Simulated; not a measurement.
## Deformation potentials of Ta2O5 (Pmmm) by GW

Aim: how the gap of Ta2O5 (Pmmm) follows strain, by a semilocal functional, a hybrid and G0W0.

Method: a semilocal functional, HSE06 and G0W0, plane waves, PAW.

## (1) The starting structure

Symmetry: Pmmm, No. 47, orthorhombic system. Conventional cell: a = 3.677 Å, b = 3.897 Å, c = 6.217 Å, α = 90.00°, β = 90.00°, γ = 90.00°. Nearest to Ta lie 6 O at 1.95 to 2.15 Å. Nearest to Ta lie 6 O at 1.84 to 2.00 Å. Nearest to O lie 3 Ta at 2.00 to 2.15 Å. Nearest to O lie 2 Ta at 1.95 Å. Nearest to O lie 2 Ta at 1.84 Å. Nearest to O lie 2 Ta at 1.95 Å. Farther neighbours and most contacts between anions are not listed.

The cell is from the Crystallography Open Database; the positions were relaxed with LDA. The runs that relaxed it are not among those shown. Spin-orbit coupling is left out unless a step names it.

## (2) Unstrained: LDA

This step: DFT, LDA, plane waves, PAW; PAW set soft_1.

input.yaml reads:

```yaml
crystal:
  lattice:
    - [3.677, 0.0, 0.0]
    - [0.0, 3.897, 0.0]
    - [0.0, 0.0, 6.217]
  atoms:
    - { symbol: Ta, position: [0.5, 0.0, 0.5] }
    - { symbol: Ta, position: [0.0, 0.0, 0.0] }
    - { symbol: O, position: [0.0, 0.0, 0.3219126261] }
    - { symbol: O, position: [0.0, 0.0, 0.6780873739] }
    - { symbol: O, position: [0.5, 0.5, 0.5] }
    - { symbol: O, position: [0.5, 0.0, 0.0] }
    - { symbol: O, position: [0.0, 0.5, 0.0] }
kpoints:
  mp_grid: { grid: [6, 6, 4] }
  band_path:
    path:
      - [0.0, 0.0, 0.0]
      - [0.5, 0.0, 0.0]
      - [0.5, 0.5, 0.0]
      - [0.0, 0.5, 0.0]
      - [0.0, 0.0, 0.5]
      - [0.5, 0.0, 0.5]
      - [0.5, 0.5, 0.5]
      - [0.0, 0.5, 0.5]
    npoints: 1
hamiltonian:
  xc: lda
  pseudopotentials: { kind: paw, paw: { folder: soft_1 }, xc_functional: pbe }
scf:
  occupations: { method: fermi_dirac, width: 0.02 }
  n_extra_bands: 6
output:
  eigenvalues: true
```

Started as:

```sh
$ dft run input.yaml --threads 3 --pin off --max-ram 92160MiB --backend cuda --events-out ev --progress --plain --runs-dir out --devices 1 --max-vram 13GiB
```

Numbers of over 12 decimals in the logs are rounded to 6 here.

The program printed:

```text
scf.n_extra_bands = 6 over 28 filled bands (N_el = 56.0): the run solves 34 bands
GPUs: using 1 of 1 available (devices: 1).
Engine: dft, x86_64-unknown-linux-gnu
Pseudopotentials: kind: paw
Pseudopotential: Ta, paw, valence charge 13, recommended cutoff 420 eV (normal), soft_1/Ta.paw
Pseudopotential: O, paw, valence charge 6, recommended cutoff 420 eV (normal), soft_1/O.paw
Functional definition: SPW92
  exchange = slater_x
  correlation = pw_c
device memory: the entry about to start is reckoned to put 2.5 GiB on a device that reports 49.5 GiB free (of which the cap on the GPU budget leaves the run 13.0 GiB)
GPU FFT provider: cuFFT
GPU libraries: cuBLAS 13.8.2, cuFFT 12.4.0, cuSOLVER 12.3.4
Crystal: 7 atoms, lattice volume = 89.085 Å³
Basis set: ecut = 420 eV, 1749 PW (Γ)
Bands: 34, of which v1, the nominal top of the filled ones, is band 28 counted from 1 (27 counted from 0)
Symmetry: 8 space group operations
Space group: Pmmm (ITA 47), of the structure as read, at distance tolerance 4.5e-5 Å
k-points: 48 of 144
Non-local potential: Ta, projectors of the file, l = 0: 3, l = 1: 2, l = 2: 2, l = 3: 1
Non-local potential: O, projectors of the file, l = 0: 2, l = 1: 2, l = 2: 1
PAW form: soft (Blöchl's): semilocal exchange-correlation on the pseudo side does not see the compensation charge
PAW frozen core: Ta, regenerated for the run's functional, and the local potential with it (the file was generated under x = pbe(κ = 0.804, μ = 0.219515), c = pbe(β = 0.066725))
PAW frozen core: O, regenerated for the run's functional, and the local potential with it (the file was generated under x = pbe(κ = 0.804, μ = 0.219515), c = pbe(β = 0.066725))
PAW one-centre angular grid: Ta, 590 points (default); XC on 64 Gauss nodes
PAW one-centre angular grid: O, 110 points (default); XC on 64 Gauss nodes
Initial density: superposition of atomic densities (chi_scale 0.1, normalization cell, long waves kept (reshape's long-wave potential 0.02 eV rms))
Initial wavefunctions: pseudopotential atomic-orbital guess
GPU buffer pool allocated for 30375 grid points (all kernels)
GPU transforms: local potential and band sums: pruned to the plane-wave sphere, on 25×27×45
Functional: x = slater, c = lda
SCF iter   1: F=—  HF=-22149.458621 eV  |F-HF|=—  |Δ(HF+E_count)|=         —  Δρ=7.19e-2  dr2=4.74e0  ethr=3.10e-3  ⟨swp⟩=5.9  Hψ=6112  notcnv=0
preconditioner: auto → Resta (q_TF=auto, 2.525 Å⁻¹)  ε∞=6.2  [insulator: Δε(μ)=2.418 eV  Ē_g=10.903 eV  σ=0.020 eV  W_gap=1.00  n_scr=20 (ndim 8)  ℏωp=24.9 eV  f_vac=0.012  D(μ)=0.00/eV (n_scr^D=0)  ε∞_Penn≈6.2]
SCF iter   2: F=—  HF=-22148.488662 eV  |F-HF|=—  |Δ(HF+E_count)|=   9.70e-1  Δρ=3.78e-2  dr2=9.77e-1  ethr=3.10e-3  ⟨swp⟩=2.0  Hψ=3095  notcnv=0  defer=96
SCF iter   3: F=—  HF=-22148.251012 eV  |F-HF|=—  |Δ(HF+E_count)|=   2.38e-1  Δρ=1.65e-2  dr2=2.92e-1  ethr=1.74e-3  ⟨swp⟩=2.4  Hψ=2718  notcnv=0  defer=24
SCF iter   4: F=—  HF=-22148.178334 eV  |F-HF|=—  |Δ(HF+E_count)|=   7.27e-2  Δρ=4.71e-3  dr2=2.11e-2  ethr=5.21e-4  ⟨swp⟩=2.1  Hψ=2808  notcnv=0  defer=24
SCF iter   5: F=—  HF=-22148.176609 eV  |F-HF|=—  |Δ(HF+E_count)|=   1.72e-3  Δρ=2.94e-3  dr2=6.44e-3  ethr=3.76e-5  ⟨swp⟩=2.1  Hψ=3026  notcnv=0  defer=24
SCF iter   6: F=—  HF=-22148.176057 eV  |F-HF|=—  |Δ(HF+E_count)|=   5.52e-4  Δρ=6.90e-4  dr2=5.63e-4  ethr=1.15e-5  ⟨swp⟩=2.0  Hψ=2720  notcnv=0  defer=24
SCF iter   7: F=—  HF=-22148.176036 eV  |F-HF|=—  |Δ(HF+E_count)|=   2.17e-5  Δρ=6.02e-4  dr2=2.91e-4  ethr=1.01e-6  ⟨swp⟩=2.0  Hψ=2464  notcnv=0  defer=24
SCF iter   8: F=—  HF=-22148.176034 eV  |F-HF|=—  |Δ(HF+E_count)|=   1.16e-6  Δρ=1.48e-4  dr2=2.32e-5  ethr=5.20e-7  ⟨swp⟩=2.0  Hψ=2380  notcnv=0  defer=24
SCF iter   9: F=—  HF=-22148.176127 eV  |F-HF|=—  |Δ(HF+E_count)|=   9.28e-5  Δρ=4.59e-5  dr2=2.25e-6  ethr=4.15e-8  ⟨swp⟩=2.0  Hψ=2418  notcnv=0  defer=24
SCF iter  10: F=—  HF=-22148.176128 eV  |F-HF|=—  |Δ(HF+E_count)|=   3.02e-7  Δρ=2.16e-5  dr2=4.17e-7  ethr=4.01e-9  ⟨swp⟩=2.0  Hψ=2295  notcnv=0  defer=24
SCF iter  11: F=—  HF=-22148.176128 eV  |F-HF|=—  |Δ(HF+E_count)|=   8.85e-9  Δρ=1.72e-5  dr2=2.25e-7  ethr=1.79e-10  ⟨swp⟩=6.2  Hψ=4667  notcnv=0
SCF iter  12: F=-22148.176127 eV  HF=-22148.176127 eV  |F-HF|=1.37e-8  |Δ(HF+E_count)|=   3.95e-8  Δρ=4.91e-6  dr2=2.13e-8  ethr=1.79e-10  ⟨swp⟩=1.0  Hψ=4206  notcnv=0
SCF 1 converged in 12 iterations: F = -22148.176127 eV  dr2 = 2.13e-8
[...]
device memory: the entry about to start is reckoned to put 1.2 GiB on a device that reports 60.0 GiB free (of which the cap on the GPU budget leaves the run 13.0 GiB)
NSCF: frozen V_eff on 8 k-points
SCF converged after 12 iterations
Free energy (F): -22148.176127 eV
Harris-Foulkes:  -22148.176127 eV  (|F-HF|=1.37e-8)
Internal energy: -22148.176088 eV  (E = F + TS)
E sigma→0 (E₀):  -22148.176108 eV
Entropy (-TS):   -0.000039 eV (-0.006 meV/atom)
Fermi energy:    8.849486 eV
--- Per-component energies (eV) ---
  E_band       = -497.292344
  E_kinetic    = 1609.315133
  E_local      = -3731.264963  (includes V_loc(G=0)·N_el)
  E_nonlocal   = 264.790031
  E_hartree    = 1355.108121
  E_xc         = -982.227689
  E_vxc        = -911.965667  (∫ρ·V_xc dr)
  E_paw        = -16875.457512  (= ΣΔE_a)
  E_vpaw       = -438.386003  (= ΣTr[D̂ρ^β])
  E_aug_tail   = 0.004149  (compensation charges beyond the density's cutoff)
  E_ewald      = -3789.445958
  E_core_change = 1.002601  (= ΣΔE_core)
  E_smearing   = -0.000039  (= −TS)
  E_closure    = -0.000000  (closes the sum)
  Σ components = -22148.176127   (vs F -22148.176127, Δ=0.00e0)
--- Band table (eV; the first three rows and the last of 48) ---
  k-point 0: bands = [... 24 lower, 7.1947, 7.8656, 7.8662, 8.0597, 9.0491, 9.5014, 9.9162, 10.8252, ... 2 higher]
  k-point 1: bands = [... 24 lower, 6.7211, 7.5280, 7.8528, 8.0576, 9.5060, 9.5107, 10.0599, 10.9793, ... 2 higher]
  k-point 2: bands = [... 24 lower, 6.6708, 7.4163, 7.8407, 8.0552, 9.5202, 9.9637, 10.2291, 10.9640, ... 2 higher]
  k-point 47: bands = [... 24 lower, 5.5364, 6.2464, 7.8370, 8.7299, 9.5975, 12.0217, 12.1252, 12.9516, ... 2 higher]
```

It took 6 s on 1 × NVIDIA H100 80GB HBM3 (shared by 6 runs) with 3 threads of AMD EPYC 7R13 (Zen 3), shared host; peak memory 0.91 GiB.

This step gave:

```
gap                  : 0.2236 eV
valence top at       : R
conduction bottom at : X
least direct gap     : 0.3003 eV
```

The gap is indirect, with the least direct gap 0.08 eV higher.

## (3) Unstrained: G0W0

G0W0 replaces the xc potential by the self-energy, built once from these orbitals. Only a window of levels is corrected, while the sums run over the empty bands that the input names. This step takes PAW set soft_1 files.

This step: G0W0 on LDA, plane waves, PAW; PAW set soft_1.

input.yaml, the sections that differ from step 2:

```yaml
kpoints:
  mp_grid: { grid: [4, 4, 2] }
scf:
  occupations: { method: fixed }
gw:
  n_empty_bands: 335
  ecut_chi: 140
  qp_bands: [v2, c2]
  qp_kpoints: band_edges
  screening: { model: contour_deformation }
# crystal, hamiltonian: as in step 2
# output: removed
```

The program printed:

```text
GPUs: using 1 of 1 available (devices: 1).
[...]
GPU FFT provider: cuFFT
GPU libraries: cuBLAS 13.8.2, cuFFT 12.4.0, cuSOLVER 12.3.4
Crystal: 7 atoms, lattice volume = 89.085 Å³
Basis set: ecut = 420 eV, 1749 PW (Γ)
Bands: 35, of which v1, the nominal top of the filled ones, is band 28 counted from 1 (27 counted from 0)
Symmetry: 8 space group operations
[...]
k-points: 18 of 32
[...]
GPU buffer pool allocated for 30375 grid points (all kernels)
[...]
SCF iter   1: F=—  HF=-22149.410162 eV  |F-HF|=—  |Δ(HF+E_count)|=         —  Δρ=7.26e-2  dr2=4.81e0  ethr=3.10e-3  ⟨swp⟩=3.9  Hψ=2257  notcnv=0  defer=51
[...]
SCF iter  12: F=-22148.107616 eV  HF=-22148.107616 eV  |F-HF|=5.35e-10  |Δ(HF+E_count)|=   4.48e-8  Δρ=2.09e-6  dr2=4.74e-9  ethr=1.79e-10  ⟨swp⟩=1.1  Hψ=1596  notcnv=0
SCF 1 converged in 12 iterations: F = -22148.107616 eV  dr2 = 4.74e-9
[...]
NSCF: frozen V_eff on 18 k-points
[...]
G₀W₀ screening: q 1/18
[... further progress lines ...]
[...]
SCF converged after 12 iterations
Free energy (F): -22148.107616 eV
[...]
Internal energy: -22148.107616 eV  (E = F + TS)
E sigma→0 (E₀):  -22148.107616 eV
Fermi energy:    8.740122 eV
[...]
--- Band table (eV; the first three rows and the last of 18) ---
  k-point 0: bands = [... 24 lower, 7.2069, 7.8752, 7.8795, 8.0694, 9.0353, 9.4857, 9.9023, 10.8133, ... 3 higher]
  k-point 1: bands = [... 24 lower, 6.6778, 7.4276, 7.8492, 8.0648, 9.5044, 9.9516, 10.2189, 10.9535, ... 3 higher]
  k-point 2: bands = [... 24 lower, 6.5997, 7.2269, 7.4380, 7.7676, 9.1780, 10.8417, 11.0853, 11.2278, ... 3 higher]
  k-point 17: bands = [... 24 lower, 5.5425, 6.2569, 7.8494, 8.7401, 9.5806, 12.0074, 12.1177, 12.9439, ... 3 higher]
--- G₀W₀: contour deformation, 9 samples at zero and on the imaginary axis and 1 off it, 32 q-points, 335 empty bands' worth ---
  eigenvalues of the whole cell's RPA ε∞ on this k-mesh (on a slab, of 1 + 4πα/V) = 6.8727, 7.4168, 12.2193; static W/v taken at q = 0 is 0.117592
  gw.qp_kpoints: band_edges: 12 of 18 stored k-points solved, in 1 pass; an edge of the gap read off the rows below is read off those points alone
    valence top: of the k-points left out ik 11 came nearest to being solved in a further pass, in band 28 (counted from 1, as in the quasiparticle table): it holds the edge there only if its correction is more favourable than any solved in that band by at least 0.551 eV; those differ by 0.185 eV
    conduction bottom: of the k-points left out ik 15 came nearest to being solved in a further pass, in band 29 (counted from 1, as in the quasiparticle table): it holds the edge there only if its correction is more favourable than any solved in that band by at least 0.598 eV; those differ by 0.088 eV
  `?` marks the rows in doubt; gw_qp.tsv's column doubts and the gw_qp event give each row's grounds
    ik  band        ε_KS         Σx   Σc(E_QP)       V_xc       Z   E_QP_lin       E_QP  E_QP is
     0    27      7.8795   -26.0643     4.4254   -21.3411  0.6767     7.6778     7.5817  root ?
     0    28      8.0694   -26.2118     4.7845   -21.1083  0.6641     7.8071     7.7504  root ?
     0    29      9.0353   -11.1342    -5.4198   -17.4170  0.7195     9.8784     9.8984  root
     0    30      9.4857   -13.4201    -4.9306   -19.2982  0.7350    10.4053    10.4332  root
     1    27      7.8492   -27.6852     4.6220   -22.7107  0.6936     7.5401     7.4967  root
     1    28      8.0648   -26.2122     4.7891   -21.1038  0.6642     7.8017     7.7455  root ?
     1    29      9.5044   -13.4404    -4.9661   -19.3564  0.7340    10.4271    10.4543  root
     1    30      9.9516   -13.2234    -5.4000   -19.5022  0.6861    10.7944    10.8304  root
     2    27      7.4380   -26.7376     4.6442   -21.9058  0.6803     7.2398     7.2503  root ?
     2    28      7.7676   -25.6502     4.5280   -20.9320  0.6827     7.5724     7.5774  root ?
     2    29      9.1780   -11.1617    -5.5152   -17.5457  0.7159    10.0259    10.0468  root
     2    30     10.8417   -13.3165    -5.2115   -19.6181  0.7377    11.8873    11.9318  root
     4    27      7.5056   -27.3785     4.6369   -22.5633  0.6947     7.3173     7.3274  root
     4    28      7.9649   -25.8748     4.7099   -20.9889  0.6745     7.7794     7.7888  root ?
[...]
6    28      7.7972   -25.5389     4.4192   -20.8133  0.6736     7.5780     7.4908  root ?
[...]
8    27      7.8037   -25.4162     4.4586   -20.6569  0.6599     7.6036     7.5030  root ?
[...]
14    28      8.1019   -25.0384     4.6439   -20.1709  0.6504     7.8593     7.8783  root ?
[...]
16    27      7.8990   -25.6792     4.7094   -20.7798  0.6687     7.6949     7.7090  root ?
    16    28      8.7395   -26.3977     4.8263   -21.3691  0.6751     8.5203     8.5371  root ?
[...]
16    30     12.0768   -15.2522    -5.5325   -21.7342  0.6663    12.9991    13.0263  root
    17    27      7.8494   -25.9778     4.7318   -21.0783  0.6723     7.6729     7.6817  root
    17    28      8.7401   -26.4093     4.8365   -21.3700  0.6750     8.5203     8.5373  root ?
    17    29      9.5806   -12.7095    -5.9079   -19.5674  0.6904    10.4929    10.5306  root
    17    30     12.0074   -15.9362    -5.2007   -22.1947  0.7116    13.0243    13.0652  root
```

The job ended after 21 s (1 × NVIDIA H100 80GB HBM3 (shared by 6 runs) with 3 threads; peak memory 1.6 GiB; 31 s of CPU time).

Numbers from this step:

```yaml
bands_summed: 363
rpa_eps_infinity_on_this_mesh_eigenvalues: 6.873, 7.417, 12.22
plane_waves_in_the_screening_matrix: 331
q_points_in_the_mesh: 32
g0w0_gap_on_the_mesh: 1.269 eV
k_of_the_valence_top: -0.5, -0.5, -0.5
k_of_the_conduction_bottom: -0.5, 0, 0
starting_gap_on_the_mesh: 0.1975 eV
z_at_the_valence_top: 0.6750
z_at_the_conduction_bottom: 0.7312
least_direct_g0w0_gap_on_the_computed_points: 1.426 eV
```

The gap on the mesh goes from 0.20 eV to 1.27 eV, a correction of +1.07 eV. The program marks an edge row as in doubt. Between the two edge states, bare exchange in place of the xc potential would open the gap by 10.71 eV, and correlation takes back 9.64 eV. The start differs from the 0.22 eV found before because the density comes from another mesh.

## (4) Unstrained: HSE06

The screened hybrid is the usual rung above semilocal functionals: a quarter of exact exchange, cut off beyond a few ångström.

This step: DFT, HSE06, plane waves, PAW; PAW set soft_1.

input.yaml reads:

```yaml
crystal:
  lattice:
    - [3.677, 0.0, 0.0]
    - [0.0, 3.897, 0.0]
    - [0.0, 0.0, 6.217]
  atoms:
    - { symbol: Ta, position: [0.5, 0.0, 0.5] }
    - { symbol: Ta, position: [0.0, 0.0, 0.0] }
    - { symbol: O, position: [0.0, 0.0, 0.3219126261] }
    - { symbol: O, position: [0.0, 0.0, 0.6780873739] }
    - { symbol: O, position: [0.5, 0.5, 0.5] }
    - { symbol: O, position: [0.5, 0.0, 0.0] }
    - { symbol: O, position: [0.0, 0.5, 0.0] }
kpoints:
  mp_grid: { grid: [4, 4, 2] }
  band_path:
    path:
      - [0.0, 0.0, 0.0]
      - [0.5, 0.0, 0.0]
      - [0.5, 0.5, 0.0]
      - [0.0, 0.5, 0.0]
      - [0.0, 0.0, 0.5]
      - [0.5, 0.0, 0.5]
      - [0.5, 0.5, 0.5]
      - [0.0, 0.5, 0.5]
    npoints: 1
hamiltonian:
  xc: hse06
  pseudopotentials: { kind: paw, paw: { folder: soft_1 } }
scf:
  occupations: { method: fixed }
  n_extra_bands: 6
output:
  eigenvalues: true
  write_density: true
  write_potential: true
  elf: true
  volumetric_format: npy
```

The program printed:

```text
[...]
GPUs: using 1 of 1 available (devices: 1).
[...]
davidson cushion auto → on  (no smearing: the cushion is to keep the highest requested band from converging to the state above it; pin scf.eigensolver.cushion to override)
[...]
GPU FFT provider: cuFFT
GPU libraries: cuBLAS 13.8.2, cuFFT 12.4.0, cuSOLVER 12.3.4
Crystal: 7 atoms, lattice volume = 89.085 Å³
Basis set: ecut = 420 eV, 1749 PW (Γ)
Bands: 34, of which v1, the nominal top of the filled ones, is band 28 counted from 1 (27 counted from 0)
Symmetry: 8 space group operations
[...]
k-points: 18 of 32
[...]
GPU buffer pool allocated for 30375 grid points (all kernels)
[...]
SCF iter   1: F=—  HF=-22710.146010 eV  |F-HF|=—  |Δ(HF+E_count)|=         —  Δρ=8.55e-2  dr2=6.88e0  ethr=1.00e-1  ⟨swp⟩=3.6  Hψ=1862  notcnv=0
[...]
SCF iter  10: F=-22708.738709 eV  HF=-22708.738713 eV  |F-HF|=4.07e-6  |Δ(HF+E_count)|=   2.60e-6  Δρ=6.82e-5  dr2=5.39e-6  ethr=4.02e-8  ⟨swp⟩=3.3  Hψ=1608  notcnv=0
SCF 1 stopped early in 10 iterations: F = -22708.738709 eV  dr2 = 5.39e-6
[...]
GPU FFT provider: cuFFT
GPU libraries: cuBLAS 13.8.2, cuFFT 12.4.0, cuSOLVER 12.3.4
[...]
GPU buffer pool allocated for 30375 grid points (all kernels)
[...]
Exchange kernel: α = 0.2500, screened, ω = 0.2079 Å⁻¹, Wigner–Seitz truncation, v(0) = 1015.3749 eV·Å³, q-mesh 4×4×2, nearest image of the exchange supercell L = 12.43 Å, pair-density grid 18×24×30, without the augmentation charges, whose exchange is taken in its separable form by FFT convolution over the k-point mesh (sized by the pseudopotential files, 25×27×45 at the most), smooth part of the exact exchange by density-matrix convolution in up to 1.74 GiB of GPU memory as planned if the GPU has room (build and FFT work areas not counted)
Frozen-core exchange: fock
SCF iter   1: F=—  HF=-22708.841079 eV  |F-HF|=—  |Δ(HF+E_count)|=         —  Δρ=1.50e-2  dr2=3.37e-1  ethr=9.62e-8  ⟨swp⟩=7.6  Hψ=3688  notcnv=0
[...]
SCF iter   7: F=-22708.763679 eV  HF=-22708.763684 eV  |F-HF|=5.43e-6  |Δ(HF+E_count)|=   5.90e-5  Δρ=1.09e-4  dr2=2.67e-5  ethr=9.62e-8  ⟨swp⟩=4.0  Hψ=1675  notcnv=0
SCF 2 stopped early in 7 iterations: F = -22708.763679 eV  dr2 = 2.67e-5
[...]
hybrid outer 1: dexx = +3.401e-2 eV, tail = 1.13e-4 eV
GPU FFT provider: cuFFT
GPU libraries: cuBLAS 13.8.2, cuFFT 12.4.0, cuSOLVER 12.3.4
GPU buffer pool allocated for 30375 grid points (all kernels)
[...]
Frozen-core exchange: fock
SCF iter   1: F=—  HF=-22708.763601 eV  |F-HF|=—  |Δ(HF+E_count)|=         —  Δρ=2.79e-4  dr2=7.23e-5  ethr=1.01e-6  ⟨swp⟩=3.3  Hψ=1419  notcnv=0
[...]
SCF iter   5: F=-22708.763582 eV  HF=-22708.763582 eV  |F-HF|=8.19e-9  |Δ(HF+E_count)|=   1.02e-7  Δρ=4.48e-6  dr2=2.22e-8  ethr=2.52e-10  ⟨swp⟩=3.2  Hψ=1620  notcnv=0
SCF 3 converged in 5 iterations: F = -22708.763582 eV  dr2 = 2.22e-8
hybrid outer 2: dexx = +3.654e-6 eV, tail = 7.66e-8 eV, Δε = 1.02e-2 eV (about 3.16e-4 eV left of the loop's levels)
the search or the solves at the SCF's close seem to have found levels that the self-consistency loop had missed (the run counts 2). By its estimate they hold under 1e-12 electrons; where the run keeps them, the occupations were computed again with them
[...]
hybrid SCF converged: 2 outer / 12 inner (+10 warm-up), last move |dexx| = 3.65e-6 eV, tail = 7.66e-8 eV
Stability not checked: this state was not tested for a lower state beside it, because the functional holds exact exchange (a hybrid, or Hartree-Fock), whose exchange loop this test does not read (fock_operator; see scf.lower_state_search)
Free energy (F): -22708.763582 eV
Frozen-core exchange: fock
[...]
Internal energy: -22708.763582 eV  (E = F + TS)
E sigma→0 (E₀):  -22708.763582 eV
Fermi energy:    8.137243 eV
[...]
--- Band table (eV; the first three rows and the last of 18) ---
  k-point 0: bands = [... 24 lower, 6.5523, 7.2187, 7.2933, 7.4362, 9.9557, 10.2344, 10.6318, 11.8124, ... 2 higher]
  k-point 1: bands = [... 24 lower, 5.8063, 6.8863, 7.2005, 7.4314, 10.2531, 10.8655, 10.8886, 11.9272, ... 2 higher]
  k-point 2: bands = [... 24 lower, 5.8465, 6.5318, 6.7497, 7.1603, 10.1203, 11.8439, 11.8901, 12.0514, ... 2 higher]
  k-point 17: bands = [... 24 lower, 4.8416, 5.4385, 7.1960, 8.1372, 10.5524, 12.7214, 13.0637, 13.9496, ... 2 higher]
```

It took 22 s on 1 × NVIDIA H100 80GB HBM3 (shared by 6 runs) with 3 threads; peak memory 1.2 GiB.

This step gave:

| Quantity | Value |
| --- | --- |
| gap | 1.479 eV |
| valence top at | R |
| conduction bottom at | X |
| least direct gap | 1.823 eV |
| exact-exchange fraction | 0.25 |

The gap stands +1.26 eV against LDA.

(Continued in part 2 of 3.)

[Paths, hosts, dates, memory and timing lines, banners, echoed tables and standing remarks are left out of the program output.]

[Logs are printed without paths, hosts, clocks, repeated set-up lines and the standing remarks that a program may print on its own settings, such as how far it seeks lower states.]

[Runs of the session that timed out or met a known fault of the program may be left out.]

[Cells called generated may have been cut or substituted from an entry of the Crystallography Open Database or the Materials Project.]

[Hosts, paths, dates, database ids (printed as entryN), source tags and the programs' standing remarks are cut or masked in the printed files.]
